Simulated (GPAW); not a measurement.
# Calculated records

```
! title: STM contrast on IrCl3 monolayer
! method: GPAW, PAW setups; slab in vacuum (and 1 further level or step)
! program: GPAW 26.7.0
! settings of one run: mode pw, cutoff 400 eV, PBE, k mesh (6, 6), fermi-dirac smearing, smearing width 0.05 eV, nbands 160, dipole on, probe 4.8 Å, height 3 Å, vac 7 Å, STM (-2, -1, 1.5) V
! cost: 2 runs, 31 min in all on 1 thread of Arm Neoverse V1, shared host (the runs of this entry)
! notes: This run has no spin polarisation, although Ir can carry a moment. The images are of Tersoff-Hamann type: an s-wave tip, no tip-sample forces, heights closer than in a microscope. The layer’s cell and atoms come from the relaxation; spin-orbit coupling and temperature are left out.
! work function, upper and lower face (Fermi level placed in the gap by the smearing): 5.172 and 5.179 eV
! ionisation energy from the upper face (highest filled level on the mesh): 6.15 eV
! electron affinity from the upper face (lowest empty Kohn-Sham level on the mesh): 4.16 eV
! dipole along the normal: 0.00127 e Å
! corrugation at -2 V: 0.563 Å
! corrugation at -1 V: 0.480 Å
! corrugation at 1.5 V: 0.332 Å
CELL_PARAMETERS angstrom
6.12537 0.00000 0.00000
-3.06268 5.30473 0.00000
0.00000 0.00000 16.59060
ATOMIC_POSITIONS crystal
Cl 0.64589 0.00000 0.42193
Cl 0.00000 0.64589 0.42193
Cl 0.35411 0.35411 0.42193
Ir 0.33333 0.66667 0.50000
Ir 0.66667 0.33333 0.50000
Cl 0.35411 0.00000 0.57808
Cl 0.00000 0.35411 0.57808
Cl 0.64589 0.64589 0.57808
```

[Logs are printed without paths, hosts, clocks, repeated set-up lines and the standing remarks that a program may print on its own settings, such as how far it seeks lower states.]

[Hosts, paths, dates, database ids (printed as entryN), source tags and the programs' standing remarks are cut or masked in the printed files.]
